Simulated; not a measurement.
## MoSeS (P-3m1): converging the G0W0 gap

Wanted: a G0W0 gap for MoSeS (P-3m1) that is converged in bands and cutoff, or an estimate of the limit.

Main program and level: unnamed code; G0W0 on r2SCAN, plane waves, PAW.

### 1. Set-up

The structure is trigonal, space group P-3m1 (No. 164). The conventional cell has a = 3.253 Å, b = 3.253 Å, c = 13.617 Å, α = 90.00°, β = 90.00°, γ = 120.00°. Mo has 3 S at 2.41 Å and 3 Se at 2.53 Å nearest. Nearest to Se lie 3 Mo at 2.53 Å. Nearest to S lie 3 Mo at 2.41 Å. Farther neighbours and most contacts between anions are not listed.

The cell and positions are those that the Materials Project relaxed with its own functionals (PBE, PBE+U or r2SCAN), kept fixed.

### 2. 326 empty bands, screening to 110 eV

Now the one-shot GW correction: screening in the RPA, then the self-energy of the levels asked for. This step takes hard PAW files.

input.yaml

```yaml
crystal:
  lattice:
    - [3.2525112014, 0.0, 0.0]
    - [-1.6262556007, 2.8167573265, 0.0]
    - [0.0, 0.0, 13.61727037]
  atoms:
    - { symbol: Mo, position: [0.0, 0.0, 0.25914775] }
    - { symbol: Mo, position: [0.0, 0.0, 0.74085225] }
    - { symbol: Se, position: [0.66666667, 0.33333333, 0.86488755] }
    - { symbol: Se, position: [0.33333333, 0.66666667, 0.13511245] }
    - { symbol: S, position: [0.33333333, 0.66666667, 0.3705878] }
    - { symbol: S, position: [0.66666667, 0.33333333, 0.6294122] }
kpoints:
  mp_grid: { grid: [9, 9, 2] }
hamiltonian:
  xc: r2scan
  pseudopotentials: { kind: paw, source: dft }
scf:
  occupations: { method: fixed }
gw:
  n_empty_bands: 326
  ecut_chi: 110.0
  qp_bands: [v2, c2]
  qp_kpoints: band_edges
  screening: { model: contour_deformation }
```

Command:

```sh
$ dft run input.yaml --threads 4 --pin off --max-ram 138240MiB --backend cuda --events-out ev --progress --plain --runs-dir out --devices 1 --max-vram 26GiB
```

Numbers of over 12 decimals in the logs are rounded to 6 here.

The program printed:

```text
GPUs: using 1 of 1 available (devices: 1).
Engine: dft, x86_64-unknown-linux-gnu
Pseudopotentials: kind: paw
Pseudopotential: Mo, paw, valence charge 14, recommended cutoff 500 eV (normal), Mo.paw
Pseudopotential: Se, paw, valence charge 16, recommended cutoff 820 eV (meta_gga), Se.paw
Pseudopotential: S, paw, valence charge 6, recommended cutoff 510 eV (normal), S.paw
Functional definition: r2SCAN
  parameter k0 = 0.174
  parameter k1 = 0.065
  parameter a1 = 4.9479
  exchange = r2scan_x(k0 = k0, k1 = k1, a1 = a1)
  correlation = r2scan_c
device memory: the entry about to start is reckoned to put 4.6 GiB on a device that reports 35.7 GiB free (of which the cap on the GPU budget leaves the run 26.0 GiB)
GPU FFT provider: cuFFT
GPU libraries: cuBLAS 13.8.2, cuFFT 12.4.0, cuSOLVER 12.3.4
Crystal: 6 atoms, lattice volume = 124.755 Å³
Basis set: ecut = 820 eV, 6669 PW (Γ), exchange–correlation on 160×160×640 points (64 copies of the dense FFT grid, shifted against one another)
Bands: 44, of which v1, the nominal top of the filled ones, is band 36 counted from 1 (35 counted from 0)
Symmetry: 12 space group operations
Space group: P-3m1 (ITA 164), of the structure as read, at distance tolerance 5.0e-5 Å
k-points: 24 of 162
Non-local potential: Mo, projectors of the file, l = 0: 3, l = 1: 3, l = 2: 2, l = 3: 2
Non-local potential: Se, projectors of the file, l = 0: 2, l = 1: 2, l = 2: 3, l = 3: 1
Non-local potential: S, projectors of the file, l = 0: 2, l = 1: 2, l = 2: 2
PAW form: soft (Blöchl's): semilocal exchange-correlation on the pseudo side does not see the compensation charge
PAW frozen core: Mo, regenerated for the run's functional (the file was generated under x = pbe(κ = 0.804, μ = 0.219515), c = pbe(β = 0.066725))
PAW frozen core: Se, regenerated for the run's functional (the file was generated under x = pbe(κ = 0.804, μ = 0.219515), c = pbe(β = 0.066725))
PAW frozen core: S, regenerated for the run's functional (the file was generated under x = pbe(κ = 0.804, μ = 0.219515), c = pbe(β = 0.066725))
PAW one-centre angular grid: Mo, 590 points (default); XC on 203 of its mesh's 507 points in the sphere
PAW one-centre angular grid: Se, 590 points (default); XC on 160 Gauss nodes
PAW one-centre angular grid: S, 302 points (default); XC on 160 Gauss nodes
Initial density: superposition of atomic densities (chi_scale 0.1, normalization cell, long waves kept (reshape's long-wave potential 0.50 eV rms))
Initial wavefunctions: pseudopotential atomic-orbital guess
GPU buffer pool allocated for 256000 grid points (all kernels)
GPU transforms: local potential and band sums: pruned to the plane-wave sphere, on 30×36×135
Functional: x = r2scan, c = r2scan; τ floored in thin density (d = 2e-4 eV/Å³)
SCF iter   1: F=—  HF=-22710.763600 eV  |F-HF|=—  |Δ(HF+E_count)|=         —  Δρ=5.01e-2  dr2=8.94e0  dr2_τ=3.46e-1  ethr=3.10e-3  ⟨swp⟩=5.0  Hψ=3866  notcnv=0  defer=121
preconditioner: auto → Resta (q_TF=auto, 2.489 Å⁻¹)  ε∞=6.4  [insulator: Δε(μ)=0.928 eV  Ē_g=8.561 eV  n_scr=40 (ndim 8)  ℏωp=19.9 eV  f_vac=0.084  ε∞_Penn≈6.4]
SCF iter   2: F=—  HF=-22709.584138 eV  |F-HF|=—  |Δ(HF+E_count)|=    1.18e0  Δρ=2.54e-2  dr2=1.38e0  dr2_τ=1.28e-1  ethr=3.10e-3  ⟨swp⟩=3.0  Hψ=1741  notcnv=0  defer=124
SCF iter   3: F=—  HF=-22709.418355 eV  |F-HF|=—  |Δ(HF+E_count)|=   1.66e-1  Δρ=1.27e-2  dr2=2.90e-1  dr2_τ=1.03e-2  ethr=1.92e-3  ⟨swp⟩=2.1  Hψ=1334  notcnv=0  defer=123
SCF iter   4: F=—  HF=-22709.402600 eV  |F-HF|=—  |Δ(HF+E_count)|=   1.58e-2  Δρ=3.18e-3  dr2=3.37e-2  dr2_τ=4.02e-3  ethr=4.02e-4  ⟨swp⟩=2.8  Hψ=1429  notcnv=0  defer=136
SCF iter   5: F=—  HF=-22709.403283 eV  |F-HF|=—  |Δ(HF+E_count)|=   6.83e-4  Δρ=2.46e-3  dr2=1.63e-2  dr2_τ=3.56e-3  ethr=4.68e-5  ⟨swp⟩=3.1  Hψ=1545  notcnv=0  defer=144
SCF iter   6: F=—  HF=-22709.402096 eV  |F-HF|=—  |Δ(HF+E_count)|=   1.19e-3  Δρ=5.13e-4  dr2=8.57e-4  dr2_τ=1.24e-4  ethr=2.27e-5  ⟨swp⟩=2.4  Hψ=1300  notcnv=0  defer=144
SCF iter   7: F=—  HF=-22709.402096 eV  |F-HF|=—  |Δ(HF+E_count)|=   7.80e-7  Δρ=2.39e-4  dr2=1.18e-4  dr2_τ=4.71e-6  ethr=1.19e-6  ⟨swp⟩=2.0  Hψ=1787  notcnv=0  defer=144
SCF iter   8: F=—  HF=-22709.402149 eV  |F-HF|=—  |Δ(HF+E_count)|=   5.20e-5  Δρ=7.52e-5  dr2=1.23e-5  dr2_τ=3.86e-7  ethr=1.63e-7  ⟨swp⟩=2.0  Hψ=1386  notcnv=0  defer=100
SCF iter   9: F=—  HF=-22709.402157 eV  |F-HF|=—  |Δ(HF+E_count)|=   8.43e-6  Δρ=1.68e-5  dr2=4.68e-7  dr2_τ=1.42e-8  ethr=1.70e-8  ⟨swp⟩=2.0  Hψ=1486  notcnv=0  defer=97
SCF iter  10: F=-22709.402157 eV  HF=-22709.402157 eV  |F-HF|=1.09e-8  |Δ(HF+E_count)|=   4.38e-7  Δρ=3.24e-6  dr2=1.44e-8  dr2_τ=2.11e-9  ethr=1.39e-10  ⟨swp⟩=11.3  Hψ=4472  notcnv=0
SCF 1 converged in 10 iterations: F = -22709.402157 eV  dr2 = 1.44e-8
  greatest PAW one-centre occupation: 0.997 electrons in one spin orbital (limit 2), on the Se atom at site 3 (counted from 0), in its partial waves of l = 2
device memory: the entry about to start is reckoned to put 3.9 GiB (of the 4.5 GiB reckoned in all, the device holds 0.5 GiB already) on a device that reports 35.2 GiB free (of which the cap on the GPU budget leaves the run 25.5 GiB)
NSCF: frozen V_eff on 24 k-points, pencils in batches of 32, up to order 176
[...]
NSCF: frozen V_eff on 24 k-points
G₀W₀ screening: q 1/24
[... further progress lines ...]
device memory: the entry about to start is reckoned to put 0.8 GiB on a device that reports 62.3 GiB free (of which the cap on the GPU budget leaves the run 26.0 GiB)
NSCF: frozen V_eff on 1 k-points
device memory: the entry about to start is reckoned to put 0.8 GiB on a device that reports 62.3 GiB free (of which the cap on the GPU budget leaves the run 26.0 GiB)
NSCF: frozen V_eff on 1 k-points
SCF converged after 10 iterations
Free energy (F): -22709.402157 eV
Harris-Foulkes:  -22709.402157 eV  (|F-HF|=1.09e-8)
Internal energy: -22709.402157 eV  (E = F + TS)
E sigma→0 (E₀):  -22709.402157 eV
Fermi energy:    10.401363 eV
--- Per-component energies (eV) ---
  E_band       = -1123.301079
  E_kinetic    = 1666.677262
  E_local      = -11404.471504  (includes V_loc(G=0)·N_el)
  E_nonlocal   = -721.242093
  E_hartree    = 4487.315809
  E_xc         = -1112.721939
  E_vxc        = -1075.957555  (∫ρ·V_xc dr)
  E_paw        = -10576.873174  (= ΣΔE_a)
  E_vpaw       = 1377.705959  (= ΣTr[D̂ρ^β])
  E_aug_tail   = -0.000094  (compensation charges beyond the density's cutoff)
  E_vtau       = 59.353925  (kinetic-family band-sum trace: ∫τ·v_τ [+ j·A + Jᵃ·Aᵃ] dr)
  E_ewald      = -5043.893581
  E_core_change = -4.192843  (= ΣΔE_core)
  E_smearing   = -0.000000  (= −TS)
  E_closure    = -0.000000  (closes the sum)
  Σ components = -22709.402157   (vs F -22709.402157, Δ=0.00e0)
--- Band table (eV; the first three rows and the last of 24) ---
  k-point 0: bands = [... 32 lower, 8.5568, 8.7060, 9.6077, 10.4014, 12.8402, 12.8402, 12.8985, 12.8985, ... 4 higher]
  k-point 1: bands = [... 32 lower, 8.5565, 8.5565, 9.9070, 10.3110, 12.8531, 12.8531, 12.8824, 12.8824, ... 4 higher]
  k-point 2: bands = [... 32 lower, 8.5303, 9.1176, 9.5922, 10.1739, 12.4971, 12.6469, 12.6690, 12.8559, ... 4 higher]
  k-point 23: bands = [... 32 lower, 7.6752, 7.6752, 9.8782, 9.8782, 11.5066, 11.5209, 12.8624, 12.8624, ... 4 higher]
--- G₀W₀: contour deformation, 7 samples at zero and on the imaginary axis and 2 off it, 162 q-points, 326 empty bands' worth ---
  eigenvalues of the whole cell's RPA ε∞ on this k-mesh (on a slab, of 1 + 4πα/V) = 4.3986, 13.4514, 13.4514; static W/v taken at q = 0 is 0.094977
  bands read: the sum over 362 bands ends inside a degenerate multiplet in 1 slot, whose members it reads at an even weight; the widest, k=1: bands 362 to 363 (counted from 1) at 1/2 each
  gw.qp_kpoints: band_edges: 18 of 24 stored k-points solved, in 1 pass; an edge of the gap read off the rows below is read off those points alone
    valence top: of the k-points left out ik 11 came nearest to being solved in a further pass, in band 36 (counted from 1, as in the quasiparticle table): it holds the edge there only if its correction is more favourable than any solved in that band by at least 0.603 eV; those differ by 0.099 eV
    conduction bottom: of the k-points left out ik 11 came nearest to being solved in a further pass, in band 37 (counted from 1, as in the quasiparticle table): it holds the edge there only if its correction is more favourable than any solved in that band by at least 0.398 eV; those differ by 0.111 eV
    ik  band        ε_KS         Σx   Σc(E_QP)       V_xc       Z   E_QP_lin       E_QP  E_QP is
     0    35      9.6077   -18.3621     1.0006   -17.3559  0.7336     9.6021     9.6021  root
     0    36     10.4014   -19.5531     0.6994   -18.9014  0.7376    10.4490    10.4491  root
     0    37     12.8402   -13.7881    -4.1586   -18.3751  0.7403    13.2728    13.2686  root
     0    38     12.8402   -13.7881    -4.1586   -18.3751  0.7403    13.2728    13.2686  root
     1    35      9.9070   -19.1000     0.8147   -18.3214  0.7368     9.9431     9.9431  root
     1    36     10.3110   -19.2596     0.8448   -18.4340  0.7387    10.3302    10.3303  root
     1    37     12.8531   -13.8128    -4.1732   -18.4130  0.7388    13.2844    13.2802  root
     1    38     12.8531   -13.8128    -4.1732   -18.4130  0.7388    13.2844    13.2802  root
     2    35      9.5922   -18.6540     1.0437   -17.6185  0.7332     9.6004     9.6004  root
     2    36     10.1739   -19.4955     0.8547   -18.6803  0.7375    10.2134    10.2134  root
     2    37     12.4971   -13.6065    -4.0096   -17.9942  0.7454    12.8784    12.8752  root
     2    38     12.6469   -13.9106    -4.1964   -18.5207  0.7412    13.0644    13.0605  root
     3    35      9.7913   -19.2531     0.8825   -18.4150  0.7357     9.8357     9.8357  root
     3    36     10.1354   -19.3116     0.9644   -18.3646  0.7385    10.1528    10.1528  root
     3    37     12.5158   -13.7286    -4.0533   -18.1811  0.7477    12.9184    12.9149  root
     3    38     12.6521   -13.9216    -4.2135   -18.5705  0.7472    13.0916    13.0875  root
     4    35      9.2818   -19.0300     1.2147   -17.8420  0.7292     9.3084     9.3085  root
     4    36      9.5358   -19.2262     1.1963   -18.0450  0.7342     9.5509     9.5509  root
     4    37     11.7916   -13.3204    -3.8795   -17.5577  0.7490    12.1518    12.1495  root
     4    38     12.3890   -14.4270    -4.1644   -19.0041  0.7315    12.8062    12.8018  root
     5    35      9.3295   -19.2670     1.1197   -18.1945  0.7302     9.3768     9.3768  root
     5    36      9.5345   -19.2044     1.2063   -18.0104  0.7344     9.5468     9.5468  root
     5    37     11.9266   -13.7200    -3.9504   -18.0552  0.7480    12.3142    12.3115  root
     5    38     12.1758   -13.8384    -4.0545   -18.2708  0.7362    12.5570    12.5538  root
[...]
22    35      9.8738   -19.1250     0.3712   -18.8476  0.7395     9.9674     9.9675  root
    22    36      9.8738   -19.1250     0.3712   -18.8476  0.7395     9.9674     9.9675  root
    22    37     11.5052   -16.2312    -3.6971   -20.3967  0.7321    11.9772    11.9736  root
    22    38     11.5221   -16.2315    -3.6944   -20.3915  0.7324    11.9913    11.9877  root
    23    35      9.8782   -19.1474     0.3717   -18.8705  0.7395     9.9728     9.9729  root
    23    36      9.8782   -19.1474     0.3717   -18.8705  0.7395     9.9728     9.9729  root
    23    37     11.5066   -16.2279    -3.6936   -20.3893  0.7322    11.9779    11.9743  root
    23    38     11.5209   -16.2343    -3.6975   -20.3979  0.7323    11.9907    11.9871  root
```

Run time: 2.6 min. Hardware: 1 × NVIDIA H100 80GB HBM3 (shared by 3 runs) with 4 threads of AMD EPYC 7R13 (Zen 3), shared host; peak memory 3.5 GiB.

Numbers from this step:

* bands summed: 362
* RPA ε∞ on this mesh (eigenvalues): 4.399, 13.45, 13.45
* plane waves in the screening matrix: 329
* q-points in the mesh: 162
* G0W0 gap on the mesh: 1.525 eV
* k of the valence top: 0, 0, 0
* k of the conduction bottom: 0.3333, 0.3333, 0
* starting gap on the mesh: 1.104 eV
* Z at the valence top: 0.7376
* Z at the conduction bottom: 0.7321
* least direct G0W0 gap on the computed points: 2.001 eV

The gap on the mesh goes from 1.10 eV to 1.52 eV, a correction of +0.42 eV. Between the two edge states, bare exchange in place of the xc potential would open the gap by 4.82 eV, and correlation takes back 4.40 eV.

### 3. 741 empty bands, screening to 190 eV

Bands and screening cutoff are moved together, since each hides the error of the other.

Changes to input.yaml since step 2:

```diff
@@ -20,4 +20,4 @@
 gw:
-  n_empty_bands: 326
-  ecut_chi: 110.0
+  n_empty_bands: 741
+  ecut_chi: 190.0
   qp_bands: [v2, c2]
```

The program printed:

```text
GPUs: using 1 of 1 available (devices: 1).
[...]
GPU FFT provider: cuFFT
GPU libraries: cuBLAS 13.8.2, cuFFT 12.4.0, cuSOLVER 12.3.4
Crystal: 6 atoms, lattice volume = 124.755 Å³
Basis set: ecut = 820 eV, 6669 PW (Γ), exchange–correlation on 160×160×640 points (64 copies of the dense FFT grid, shifted against one another)
Bands: 44, of which v1, the nominal top of the filled ones, is band 36 counted from 1 (35 counted from 0)
Symmetry: 12 space group operations
[...]
k-points: 24 of 162
[...]
GPU buffer pool allocated for 256000 grid points (all kernels)
[...]
SCF iter   1: F=—  HF=-22710.763600 eV  |F-HF|=—  |Δ(HF+E_count)|=         —  Δρ=5.01e-2  dr2=8.94e0  dr2_τ=3.46e-1  ethr=3.10e-3  ⟨swp⟩=5.0  Hψ=3866  notcnv=0  defer=121
[...]
SCF iter  10: F=-22709.402157 eV  HF=-22709.402157 eV  |F-HF|=1.09e-8  |Δ(HF+E_count)|=   4.38e-7  Δρ=3.24e-6  dr2=1.44e-8  dr2_τ=2.11e-9  ethr=1.39e-10  ⟨swp⟩=11.3  Hψ=4472  notcnv=0
SCF 1 converged in 10 iterations: F = -22709.402157 eV  dr2 = 1.44e-8
[...]
NSCF: frozen V_eff on 24 k-points, pencils in batches of 32, up to order 176
[...]
NSCF: frozen V_eff on 24 k-points
G₀W₀ screening: q 1/24
[... further progress lines ...]
[...]
SCF converged after 10 iterations
Free energy (F): -22709.402157 eV
[...]
Internal energy: -22709.402157 eV  (E = F + TS)
E sigma→0 (E₀):  -22709.402157 eV
Fermi energy:    10.401363 eV
[...]
--- Band table (eV; the first three rows and the last of 24) ---
  k-point 0: bands = [... 32 lower, 8.5568, 8.7060, 9.6077, 10.4014, 12.8402, 12.8402, 12.8985, 12.8985, ... 4 higher]
  k-point 1: bands = [... 32 lower, 8.5565, 8.5565, 9.9070, 10.3110, 12.8531, 12.8531, 12.8824, 12.8824, ... 4 higher]
  k-point 2: bands = [... 32 lower, 8.5303, 9.1176, 9.5922, 10.1739, 12.4971, 12.6469, 12.6690, 12.8559, ... 4 higher]
  k-point 23: bands = [... 32 lower, 7.6752, 7.6752, 9.8782, 9.8782, 11.5066, 11.5209, 12.8624, 12.8624, ... 4 higher]
[...]
0    35      9.6077   -18.3621     0.8099   -17.3559  0.7304     9.4107     9.4114  root
     0    36     10.4014   -19.5531     0.4707   -18.9014  0.7341    10.2201    10.2204  root
     0    37     12.8402   -13.7881    -4.3779   -18.3751  0.7391    13.0503    13.0494  root
     0    38     12.8402   -13.7881    -4.3779   -18.3751  0.7391    13.0503    13.0494  root
     1    35      9.9070   -19.1000     0.6037   -18.3214  0.7335     9.7316     9.7320  root
     1    36     10.3110   -19.2596     0.6212   -18.4340  0.7355    10.1062    10.1067  root
     1    37     12.8531   -13.8128    -4.3922   -18.4130  0.7375    13.0621    13.0611  root
     1    38     12.8531   -13.8128    -4.3922   -18.4130  0.7375    13.0621    13.0611  root
[...]
23    35      9.8782   -19.1474     0.1561   -18.8705  0.7368     9.7571     9.7574  root
    23    36      9.8782   -19.1474     0.1561   -18.8705  0.7368     9.7571     9.7574  root
    23    37     11.5066   -16.2279    -3.9182   -20.3893  0.7276    11.7506    11.7497  root
    23    38     11.5209   -16.2343    -3.9225   -20.3979  0.7277    11.7630    11.7621  root
```

Elapsed: 5.1 min, on 1 × NVIDIA H100 80GB HBM3 (shared by 3 runs) with 4 threads; peak memory 6.6 GiB; 10 min of CPU time.

Numbers from this step:

```
bands summed                                 : 777
RPA ε∞ on this mesh (eigenvalues)            : 4.393, 13.29, 13.29
plane waves in the screening matrix          : 751
q-points in the mesh                         : 162
G0W0 gap on the mesh                         : 1.529 eV
k of the valence top                         : 0, 0, 0
k of the conduction bottom                   : 0.3333, 0.3333, 0
starting gap on the mesh                     : 1.104 eV
Z at the valence top                         : 0.7341
Z at the conduction bottom                   : 0.7275
least direct G0W0 gap on the computed points : 1.992 eV
```

Against the run with 9×9×2 mesh, 326 empty bands, screening to 110 eV, hard PAW files, the gap moves by +0.004 eV.

(Part 1 of 2 ends here.)

[Paths, hosts, dates, memory and timing lines, banners, echoed tables and standing remarks are left out of the program output.]

[Logs are printed without paths, hosts, clocks, repeated set-up lines and the standing remarks that a program may print on its own settings, such as how far it seeks lower states.]

[Runs of the session that timed out or met a known fault of the program may be left out.]

[Cells called generated may have been cut or substituted from an entry of the Crystallography Open Database or the Materials Project.]

[Hosts, paths, dates, database ids (printed as entryN), source tags and the programs' standing remarks are cut or masked in the printed files.]
